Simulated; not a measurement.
# Σ5 (210) boundary in fcc Cu: structure and resistance

Aim: the relaxed structure and the specific resistance of the Σ5 (210) boundary in fcc Cu.

Program: an electronic-structure code. Level of theory: plane-wave DFT, PBEsol, PAW files; relaxation of a bicrystal slab with its lowest layers held; PAW set soft_1, in the first sound run; inputs show where later runs differ. Results are calculated unless marked as measured.

Most raw output is cut from this account.

### Step 1. The starting structure

The cell holds 23 atoms: 23 Cu. Cell: a = 4.427 Å, b = 3.615 Å, c = 29.592 Å, α = 90.0°, β = 90.0°, γ = 65.9°. It derives from Cu. built on the (2 1 0) plane; 2 overlapping atoms removed and the grains opened by 0 Å. Vacuum lies along c.

### Step 2. Relaxing the bicrystal

The boundary is built by mirroring the lower grain in the boundary plane and removing any atoms that overlap. A thin bicrystal slab is relaxed first, with the lowest layers held and the upper grain free to shift and open.

input.yaml

```yaml
crystal:
  lattice:
    - [4.4274037203, 0.0, 0.0]
    - [1.4758012401, 3.2999918941, 0.0]
    - [0.0, 0.0, 29.5915814808]
  atoms:
    - { symbol: Cu, position: [1.0e-10, 0.9999999999, 0.1689669747] }
    - { symbol: Cu, position: [0.6000000001, 0.6999999999, 0.1962831771] }
    - { symbol: Cu, position: [0.2000000001, 0.3999999999, 0.2235993796] }
    - { symbol: Cu, position: [0.8000000001, 0.0999999999, 0.250915582] }
    - { symbol: Cu, position: [0.4000000001, 0.7999999999, 0.2782317844] }
    - { symbol: Cu, position: [1.0e-10, 0.5, 0.3055479868] }
    - { symbol: Cu, position: [0.6000000001, 0.2, 0.3328641892] }
    - { symbol: Cu, position: [0.2, 0.9, 0.3601803916] }
    - { symbol: Cu, position: [0.8, 0.6, 0.3874965941] }
    - { symbol: Cu, position: [0.4, 0.3, 0.4148127965] }
    - { symbol: Cu, position: [0.0, 0.0, 0.4421289989] }
    - { symbol: Cu, position: [0.8, 0.6, 0.4967614037] }
    - { symbol: Cu, position: [0.2, 0.9, 0.5240776062] }
    - { symbol: Cu, position: [0.6000000001, 0.2, 0.5513938086] }
    - { symbol: Cu, position: [1.0e-10, 0.5, 0.578710011] }
    - { symbol: Cu, position: [0.4000000001, 0.7999999999, 0.6060262134] }
    - { symbol: Cu, position: [0.8000000001, 0.0999999999, 0.6333424158] }
    - { symbol: Cu, position: [0.2000000001, 0.3999999999, 0.6606586182] }
    - { symbol: Cu, position: [0.6000000001, 0.6999999999, 0.6879748207] }
    - { symbol: Cu, position: [1.0e-10, 0.9999999999, 0.7152910231] }
    - { symbol: Cu, position: [0.4000000002, 0.2999999999, 0.7426072255] }
    - { symbol: Cu, position: [0.8000000002, 0.5999999999, 0.7699234279] }
    - { symbol: Cu, position: [0.2000000002, 0.8999999999, 0.7972396303] }
kpoints:
  mp_grid: { grid: [7, 7, 1] }
hamiltonian:
  xc: pbesol
  pseudopotentials: { kind: paw, paw: { folder: soft_1 }, xc_functional: pbe }
scf:
  occupations: { method: fermi_dirac, width: 0.1 }
relax:
  f_tol: 0.03
  max_steps: 80
  constraints: [{ sites: [0, 1, 2, 3] }]
```

Run with:

```bash
$ dft run input.yaml --threads 4 --pin off --max-ram 15360MiB --backend cpu --events-out ev --progress --plain --runs-dir out
```

Elapsed: 18 min, on 4 threads of Arm Neoverse V1, shared host; peak memory 3 GiB; 70 min of CPU time.

Step by step:

```tsv
step	energy less that of the first step (eV)	largest force component (eV/Å)
1	0.0000	0.9281
2	-0.2158	0.6271
3	-0.3918	0.1992
4	-0.5800	0.1509
5	-0.7116	0.0666
6	-0.7932	0.2034
7	-0.8285	0.1250
8	-0.8326	0.1304
9	-0.8423	0.0075
10	-0.8424	0.0075
11	-0.8432	0.0151
```

The run keeps the 2 symmetry operations that it works with, so distortions that break them were not tested.

The atoms that moved most (Å):

```tsv
atom	dx	dy	dz	length
Cu23	-0.056	0.025	-1.245	1.246
Cu22	-0.043	0.019	-1.088	1.089
Cu20	-0.089	0.040	-1.046	1.050
Cu21	-0.035	0.016	-1.006	1.007
Cu19	-0.095	0.043	-1.000	1.006
Cu18	-0.100	0.045	-0.970	0.976
Cu17	-0.115	0.052	-0.954	0.962
Cu14	-0.164	0.073	-0.917	0.934
```

Final coordinates:

```cif
data_structure
_symmetry_space_group_name_H-M 'P 1'
_symmetry_Int_Tables_number 1
_cell_length_a 4.4274
_cell_length_b 3.6150
_cell_length_c 29.5916
_cell_angle_alpha 90.000
_cell_angle_beta 90.000
_cell_angle_gamma 65.905
_cell_volume 432.34
loop_
_atom_site_label
_atom_site_type_symbol
_atom_site_fract_x
_atom_site_fract_y
_atom_site_fract_z
_atom_site_occupancy
Cu1 Cu 0.00000 0.00000 0.16897 1
Cu2 Cu 0.60000 0.70000 0.19628 1
Cu3 Cu 0.20000 0.40000 0.22360 1
Cu4 Cu 0.80000 0.10000 0.25092 1
Cu5 Cu 0.39876 0.80062 0.27624 1
Cu6 Cu 0.99183 0.50409 0.30327 1
Cu7 Cu 0.58625 0.20687 0.33076 1
Cu8 Cu 0.19243 0.90378 0.35421 1
Cu9 Cu 0.76435 0.61782 0.38183 1
Cu10 Cu 0.36498 0.31751 0.42241 1
Cu11 Cu 0.96327 0.01836 0.42610 1
Cu12 Cu 0.73396 0.63302 0.46850 1
Cu13 Cu 0.16219 0.91891 0.49849 1
Cu14 Cu 0.55554 0.22223 0.52042 1
Cu15 Cu 0.95764 0.52118 0.54832 1
Cu16 Cu 0.36702 0.81649 0.57552 1
Cu17 Cu 0.76877 0.11561 0.60111 1
Cu18 Cu 0.17293 0.41353 0.62789 1
Cu19 Cu 0.57415 0.71292 0.65418 1
Cu20 Cu 0.97588 0.01206 0.67996 1
Cu21 Cu 0.39046 0.30477 0.70860 1
Cu22 Cu 0.78834 0.60583 0.73315 1
Cu23 Cu 0.18494 0.90753 0.75517 1
```

Numbers from this step:

- free energy: -151537.2218 eV
- energy at zero smearing: -151537.1085 eV
- Fermi energy: 8.557 eV

The largest force component on a free atom ends at 0.015 eV/Å, under the tolerance of 0.03, after 11 steps.

### Step 3. Transmission across the boundary

Bulk layers of each grain are laid under and over the relaxed boundary, and a lead is named in the middle of each, away from the free faces. The mesh across the current, 20×20, is finer than the density's, because channels open and close sharply across the zone. Energies from -0.27 to 0.27 eV in steps of 0.036 eV cover the slope of the Fermi function at 300 K, so the program can form a conductance.

This step: plane-wave DFT, PBEsol, PAW files; ballistic transport by layer matching (Landauer), zero bias; boundary relaxed in a short slab, bulk layers laid on; PAW set soft_1.

System of this step: Σ5 (210) boundary in fcc Cu. The cell holds 53 atoms: 53 Cu. Its edges and angles: a = 4.427 Å, b = 3.615 Å, c = 49.888 Å, α = 90.0°, β = 90.0°, γ = 65.9°. It derives from Cu. Regions: lower grain, 22 atoms (22 Cu); boundary, 14 atoms (14 Cu); upper grain, 17 atoms (17 Cu). Vacuum lies along c.

input.yaml

```yaml
crystal:
  lattice:
    - [4.4274037203, 0.0, 0.0]
    - [1.4758012401, 3.2999918941, 0.0]
    - [0.0, 0.0, 49.8875785906]
  atoms:
    - { symbol: Cu, position: [-17.3999999996, 8.6999999998, 0.0801802796] }
    - { symbol: Cu, position: [-16.7999999996, 8.3999999998, 0.0963833035] }
    - { symbol: Cu, position: [-16.1999999996, 8.0999999998, 0.1125863275] }
    - { symbol: Cu, position: [-15.5999999996, 7.7999999998, 0.1287893514] }
    - { symbol: Cu, position: [-14.9999999996, 7.4999999998, 0.1449923753] }
    - { symbol: Cu, position: [-14.3999999997, 7.1999999998, 0.1611953992] }
    - { symbol: Cu, position: [-13.7999999997, 6.8999999998, 0.1773984232] }
    - { symbol: Cu, position: [-13.1999999997, 6.5999999998, 0.1936014471] }
[... 41 atom lines left out ...]
    - { symbol: Cu, position: [-12.6312265171, 6.3156132585, 0.8712106486] }
    - { symbol: Cu, position: [-13.2312265171, 6.6156132585, 0.8874136725] }
    - { symbol: Cu, position: [-13.831226517, 6.9156132585, 0.9036166965] }
    - { symbol: Cu, position: [-14.431226517, 7.2156132585, 0.9198197204] }
kpoints:
  mp_grid: { grid: [8, 8, 1] }
hamiltonian:
  xc: pbesol
  pseudopotentials: { kind: paw, paw: { folder: soft_1 }, xc_functional: pbe }
scf:
  occupations: { method: fermi_dirac, width: 0.1 }
output:
  transmission:
    leads: [[12, 13], [43, 44]]
    kmesh: [20, 20]
    e_range: [-0.27, 0.27]
    de: 0.036
  write_potential: true
  write_density: true
  volumetric_format: npy
  elf: true
```

It took 42 min on 4 threads; peak memory 10 GiB; 2.6 h of CPU time.

This step gave:

| Property | Result |
| --- | --- |
| free energy | -349200.3196 eV |
| energy at zero smearing | -349200.0449 eV |
| Fermi energy | 13.28 eV |
| cell area | 14.61 Å² |
| step of the lead's potential | 6.8 meV |
| ballistic conductance of the lead | 1.13e15 S/m² |
| estimated errors of the lead's conductance | 0, 3.1, 0 % (band edges, k-mesh, distance from neutral) |
| lead conductance per cell | 2.132 G₀ |
| step of the upper lead's potential | 7 meV |
| ballistic conductance of the upper lead | 1.13e15 S/m² |
| conductance of the junction | 9.88e14 S/m² |
| junction conductance per cell | 1.863 G₀ |
| estimated errors of the junction's conductance | 0.1, 0.3, 3.6, 0.7, 0 % (energy step, band edges, k-mesh, leads' steps, distance from neutral) |
| area resistance that the stack adds (contact term taken off, spin by spin) | 0.1277 fΩ m² |

Per spin. Table of transmission, zone mean by energy, zero at the Fermi level:

```tsv
energy (eV)	transmission, zone mean
-0.270	1.85
-0.234	1.86
-0.198	1.87
-0.162	1.87
-0.126	1.89
-0.090	1.88
-0.054	1.86
-0.018	1.88
0.018	1.87
0.054	1.86
0.090	1.86
0.126	1.88
0.162	1.88
0.198	1.87
0.234	1.88
0.270	1.87
```

Per spin. Open channels, zone mean, lead = upper lead against energy, zero at the Fermi level:

```tsv
energy (eV)	open channels, zone mean, lead = upper lead
-0.270	2.06
-0.234	2.09
-0.198	2.11
-0.162	2.12
-0.126	2.14
-0.090	2.14
-0.054	2.12
-0.018	2.14
0.018	2.14
0.054	2.14
0.090	2.14
0.126	2.16
0.162	2.16
0.198	2.15
0.234	2.17
0.270	2.17
```

Transmission over k1 and k2. At -0.0180 eV from the Fermi level (the log's summary may quote the solved energy on the other side of it).

Values, 12 rows by 16 columns, each cell a mean:
```
1.00 1.32 2.15 2.70 2.67 1.89 1.07 0.98 1.42 1.79 2.41 2.62 2.62 2.38 1.71 1.04
2.45 2.60 2.79 2.82 2.80 2.64 2.43 2.31 2.01 1.84 1.52 1.30 1.87 2.09 2.51 2.43
2.87 2.85 2.85 2.85 2.87 2.88 2.53 1.77 0.99 0.98 0.97 0.98 0.99 1.48 2.60 2.87
2.51 2.48 2.49 2.51 2.33 1.98 1.90 1.14 0.95 0.95 0.95 0.96 1.42 1.95 1.98 2.33
1.92 1.92 1.93 1.95 1.96 1.92 1.72 1.07 0.94 0.94 0.93 1.47 1.89 1.96 1.96 1.95
1.93 1.93 1.92 1.94 1.92 1.77 1.20 0.93 0.93 0.93 1.14 1.71 1.93 1.93 1.93 1.94
1.93 1.94 1.95 1.95 1.88 1.42 0.93 0.93 0.93 1.07 1.59 1.91 1.95 1.95 1.93 1.92
2.12 2.05 1.97 1.96 1.53 1.05 0.94 0.94 0.95 1.29 1.89 1.97 2.13 2.14 2.11 2.11
2.86 2.70 2.19 1.48 0.98 0.97 0.96 0.96 0.98 1.37 2.29 2.52 2.82 2.86 2.85 2.85
2.83 2.77 2.61 1.60 1.30 0.99 1.22 1.37 1.77 2.68 2.80 2.84 2.84 2.84 2.84 2.84
1.35 1.59 2.18 2.37 2.42 2.26 2.26 2.06 1.81 1.33 1.44 2.32 2.77 2.74 2.45 1.64
0.94 0.94 1.24 2.37 2.73 2.25 1.49 1.03 0.93 0.97 1.04 2.21 2.74 2.22 1.23 0.98
```
Columns: k1 (b1) from -0.5 to 0.45; rows upwards: k2 (b2) from -0.5 to 0.45.

Open channels over k1 and k2. At -0.0180 eV from the Fermi level (the log's summary may quote the solved energy on the other side of it).

Ten even steps from '0' (1.00) to '9' (3.00):
```
55599995555599999955
55999995559999999995
99999999999550055999
99999999990000000999
99999999500000000599
99999955500000005559
55555555500000055555
55555555500000555555
55555555000000555555
55555555000005555555
55555550000005555555
55555550000055555555
55555500000055555555
99555000000055599999
99950000000059999999
99990000000999999999
99995500559999999999
55999999999555999995
55599999955555999955
55559995555555999555
```
Columns: k1 (b1) from -0.5 to 0.45; rows upwards: k2 (b2) from -0.5 to 0.45.

ELF in the cb plane at fractional x = 0.162, with atoms of Cu within 0.2 Å of it. It is the smooth field of the valence electrons, not physical close to the nuclei.

Ten even steps from '0' (0.00) to '9' (0.68), each cell a mean:
```
22222322793232222233332222232279322210000000
32222322342233222233333222232234222210000000
33333332222333333332223333333222222210000000
23322233323322233322222332223332222210000000
23322223333222223225722332222333322210000000
23322223333222223225732332222333322210000000
23322233323322233322222332223332222210000000
33333332222333333332223333333222222210000000
32222322342233222233333222232234222210000000
```
Columns run along c (16.0 Å, from fractional 0.68 to 1.00 of the cell), rows up along b (3.6 Å). Atoms in or near the plane, at fractional coordinates: Cu at (0.74, 0.92), Cu at (0.82, 0.42), Cu at (0.90, 0.92).

Valence density in the cb plane at fractional x = 0.162, with atoms of Cu within 0.2 Å of it. It is the smooth field of the valence electrons, not physical close to the nuclei.

Ten steps, logarithmic in the rise over the least value, from '0' (0 e/Å³) to '9' (52 e/Å³), each cell a mean:
```
11211014996200111100001121101499620000000000
01110013674100111000000111001367410000000000
00000001221000000001110000000122100000000000
10001100000011100024531000110000000000000000
10011110000012110148962001111000000000000000
10011110000012110148962001111000000000000000
10001100000011100024531000110000000000000000
00100001221000000001110010000122100000000000
01110013674100111000000111001367410000000000
```
Columns run along c (16.0 Å, from fractional 0.68 to 1.00 of the cell), rows up along b (3.6 Å). Atoms in or near the plane, at fractional coordinates: Cu at (0.74, 0.92), Cu at (0.82, 0.42), Cu at (0.90, 0.92).

Electrostatic potential energy in the cb plane at fractional x = 0.162, with atoms of Cu within 0.2 Å of it. With pseudopotentials it is smooth inside the atoms' cores, unlike the true potential.

Ten even steps from '0' (-47 eV) to '9' (18 eV), each cell a mean:
```
87678983001699867899998757898300169999999999
98789985103799878999999878998510379999999999
99999998667999999998889999999866799999999999
89998899999988899963358999889999999999999999
79987789999976789830027998778999999999999999
79987789999976789830027998778999999999999999
89998899999988899973358999889999999999999999
99899998667999999998889989999866799999999999
98779985103799888999999877998510379999999999
```
Columns run along c (16.0 Å, from fractional 0.68 to 1.00 of the cell; values clipped at the 3rd and 97th percentile), rows up along b (3.6 Å). Atoms in or near the plane, at fractional coordinates: Cu at (0.74, 0.92), Cu at (0.82, 0.42), Cu at (0.90, 0.92).

The larger of the two leads' potential steps is 7 meV from period to period, small in itself. The program estimates the junction's conductance to 3.6 % from the k-mesh, 0 % from the leads' distance from neutral and 0.7 % from their steps.

By hand: 1/G − 1/G_lead = 1/0.9881 − 1/1.130 = 0.127 fΩ m² with G in 10¹⁵ S/m².

### Step 4. Specific resistance

This step: plane-wave DFT, PBEsol, PAW files; ballistic transport by layer matching (Landauer), zero bias; specific resistance of the boundary; PAW set soft_1.

This step gave:

| Quantity | Value |
| --- | --- |
| area resistance | 0.1263 fΩ m² |
| T over the leads' mean channel count | 0.8750 |

Averaged over the energies near the Fermi level, 87.5 % of the channels pass, which makes 0.126 fΩ m².

By hand, with T and the leads' channels N averaged over the energies near the Fermi level: RA = A (h/2e²)(1/T − ½[1/N₁ + 1/N₂]) = 14.61×10⁻²⁰ m² × 12 906 Ω × (1/1.867 − ½[1/2.134 + 1/2.134]) = 0.126 fΩ m².

### Step 5. Single-crystal slab for reference

The free faces cost energy too. A single-crystal slab with the same faces and held layers is relaxed, so that they cancel.

This step: plane-wave DFT, PBEsol, PAW files; relaxation of a single-crystal slab with its lowest layers held; PAW set soft_1.

System of this step: Cu slab, plane (2, 1, 0). The cell holds 24 atoms: 24 Cu. Cell: a = 4.427 Å, b = 3.615 Å, c = 29.592 Å, α = 90.0°, β = 90.0°, γ = 65.9°. It derives from Cu. Vacuum lies along c.

input.yaml

```yaml
crystal:
  lattice:
    - [4.4274037203, 0.0, 0.0]
    - [1.4758012401, 3.2999918941, 0.0]
    - [0.0, 0.0, 29.5915814808]
  atoms:
    - { symbol: Cu, position: [0.2000000003, 0.8999999998, 0.1689669747] }
    - { symbol: Cu, position: [0.8000000003, 0.5999999998, 0.1962831771] }
    - { symbol: Cu, position: [0.4000000003, 0.2999999998, 0.2235993796] }
    - { symbol: Cu, position: [3.0e-10, 0.9999999998, 0.250915582] }
    - { symbol: Cu, position: [0.6000000003, 0.6999999998, 0.2782317844] }
    - { symbol: Cu, position: [0.2000000003, 0.3999999998, 0.3055479868] }
    - { symbol: Cu, position: [0.8000000002, 0.0999999998, 0.3328641892] }
    - { symbol: Cu, position: [0.4000000002, 0.7999999999, 0.3601803916] }
    - { symbol: Cu, position: [2.0e-10, 0.4999999999, 0.3874965941] }
    - { symbol: Cu, position: [0.6000000002, 0.1999999999, 0.4148127965] }
    - { symbol: Cu, position: [0.2000000002, 0.8999999999, 0.4421289989] }
    - { symbol: Cu, position: [0.8000000002, 0.5999999999, 0.4694452013] }
    - { symbol: Cu, position: [0.4000000002, 0.2999999999, 0.4967614037] }
    - { symbol: Cu, position: [1.0e-10, 0.9999999999, 0.5240776062] }
    - { symbol: Cu, position: [0.6000000001, 0.6999999999, 0.5513938086] }
    - { symbol: Cu, position: [0.2000000001, 0.3999999999, 0.578710011] }
    - { symbol: Cu, position: [0.8000000001, 0.0999999999, 0.6060262134] }
    - { symbol: Cu, position: [0.4000000001, 0.7999999999, 0.6333424158] }
    - { symbol: Cu, position: [1.0e-10, 0.5, 0.6606586182] }
    - { symbol: Cu, position: [0.6000000001, 0.2, 0.6879748207] }
    - { symbol: Cu, position: [0.2, 0.9, 0.7152910231] }
    - { symbol: Cu, position: [0.8, 0.6, 0.7426072255] }
    - { symbol: Cu, position: [0.4, 0.3, 0.7699234279] }
    - { symbol: Cu, position: [0.0, 0.0, 0.7972396303] }
kpoints:
  mp_grid: { grid: [7, 7, 1] }
hamiltonian:
  xc: pbesol
  pseudopotentials: { kind: paw, paw: { folder: soft_1 }, xc_functional: pbe }
scf:
  occupations: { method: fermi_dirac, width: 0.1 }
relax:
  f_tol: 0.03
  max_steps: 80
  constraints: [{ sites: [0, 1, 2, 3] }]
```

It took 15 min on 4 threads; peak memory 3.2 GiB; 58 min of CPU time.

Relaxation path:

```tsv
step	energy less that of the first step (eV)	largest force component (eV/Å)
1	0.0000	0.9367
2	-0.1270	0.5989
3	-0.1969	0.1499
4	-0.2391	0.0839
5	-0.2451	0.0938
6	-0.2484	0.0251
7	-0.2484	0.0250
8	-0.2508	0.0164
9	-0.2515	0.0109
```

The atoms that moved most (Å):

```tsv
atom	dx	dy	dz	length
Cu24	-0.276	0.124	-0.670	0.735
Cu23	-0.288	0.129	-0.513	0.602
Cu22	-0.296	0.132	-0.435	0.542
Cu21	-0.240	0.107	-0.472	0.540
Cu20	-0.232	0.104	-0.431	0.500
Cu19	-0.231	0.103	-0.400	0.473
Cu18	-0.213	0.095	-0.375	0.442
Cu17	-0.195	0.087	-0.351	0.410
```

The relaxed structure:

```xyz
24
Lattice="4.4274 0.0000 0.0000 1.4758 3.3000 0.0000 0.0000 0.0000 29.5916" Properties=species:S:1:pos:R:3
Cu    2.2137    2.9700    5.0000
Cu    4.4274    1.9800    5.8083
Cu    2.2137    0.9900    6.6167
Cu    1.4758    3.3000    7.4250
Cu    3.6831    2.3129    8.1859
Cu    1.4620    1.3262    8.9797
Cu    3.6611    0.3427    9.7557
Cu    2.9077    2.6596   10.5401
Cu    0.6775    1.6770   11.3256
Cu    2.8747    0.6944   12.0999
Cu    2.1190    3.0123   12.8914
Cu    4.3146    2.0304   13.6746
Cu    2.0880    1.0462   14.4492
Cu    1.3322    3.3642   15.2322
Cu    3.5276    2.3824   16.0233
Cu    1.2967    1.4001   16.7979
Cu    3.4950    0.4170   17.5825
Cu    2.7382    2.7354   18.3667
Cu    0.5071    1.7532   19.1503
Cu    2.7193    0.7639   19.9277
Cu    1.9740    3.0772   20.6949
Cu    4.1319    2.1122   21.5401
Cu    1.9254    1.1189   22.2704
Cu   -0.2764    0.1236   22.9213
```

This step gave:

* free energy: -158127.0157 eV
* energy at zero smearing: -158126.8936 eV
* Fermi energy: 9.123 eV

The largest force component on a free atom ends at 0.011 eV/Å, under the tolerance of 0.03, after 9 steps.

### Step 6. Bulk reference

The perfect crystal gives the energy per atom, for the atoms by which bicrystal and slab differ.

This step: plane-wave DFT, PBEsol, PAW files; bulk reference; PAW set soft_1.

System of this step: Cu. It takes space group Fm-3m (No. 225, cubic). The conventional cell has a = 3.615 Å, b = 3.615 Å, c = 3.615 Å, α = 90.00°, β = 90.00°, γ = 90.00°. Cu has 12 Cu at 2.56 Å nearest.

input.yaml, the sections that differ from step 5:

```yaml
crystal:
  lattice:
    - [0.0, 1.80748, 1.80748]
    - [1.80748, 0.0, 1.80748]
    - [1.80748, 1.80748, 0.0]
  atoms:
    - { symbol: Cu, position: [0.0, 0.0, 0.0] }
kpoints:
  mp_grid: { grid: [21, 21, 21] }
# hamiltonian, scf: as in step 5
# relax: removed
```

Elapsed: 0.9 s, on 4 threads; peak memory 0.3 GiB.

Numbers from this step:

| Item | Value |
| --- | --- |
| free energy | -6588.7738 eV |
| energy at zero smearing | -6588.7684 eV |
| Fermi energy | 16.19 eV |

### Step 7. Boundary energy

This step: plane-wave DFT, PBEsol, PAW files; bicrystal less single-crystal slab less bulk atoms, a boundary area; PAW set soft_1.

This step gave:

* excess energy of the cell: 1.017 eV
* boundary energy: 1.115 J/m²

The boundary costs 1.1 J/m².

By hand: 1.02 eV / 14.61 Å² × 16.02 = 1.11 J/m².

### Step 8. Results

```json
{
 "specific resistance of the boundary": "0.126 fΩ m²",
 "share of channels that pass": "0.875",
 "boundary energy": "1.11 J/m²"
}
```

In words: The boundary has a specific resistance of 0.13 fΩ m² and an energy of 1.1 J/m². The boundary reflects 13 % of the channels; 0.13 fΩ m² is 1.3×10⁻¹² Ω·cm². That equals the resistance of 7.3 nm of bulk Cu at 300 K (measured 1.725 µΩ cm, CRC Handbook of Chemistry and Physics, 84th ed., 2003, Electrical Resistivity of Pure Metals). One starting structure was relaxed; another shift or atom count at the boundary may lie lower.

[Logs are printed without paths, hosts, clocks, repeated set-up lines and the standing remarks that a program may print on its own settings, such as how far it seeks lower states.]

[Hosts, paths, dates, database ids (printed as entryN), source tags and the programs' standing remarks are cut or masked in the printed files.]
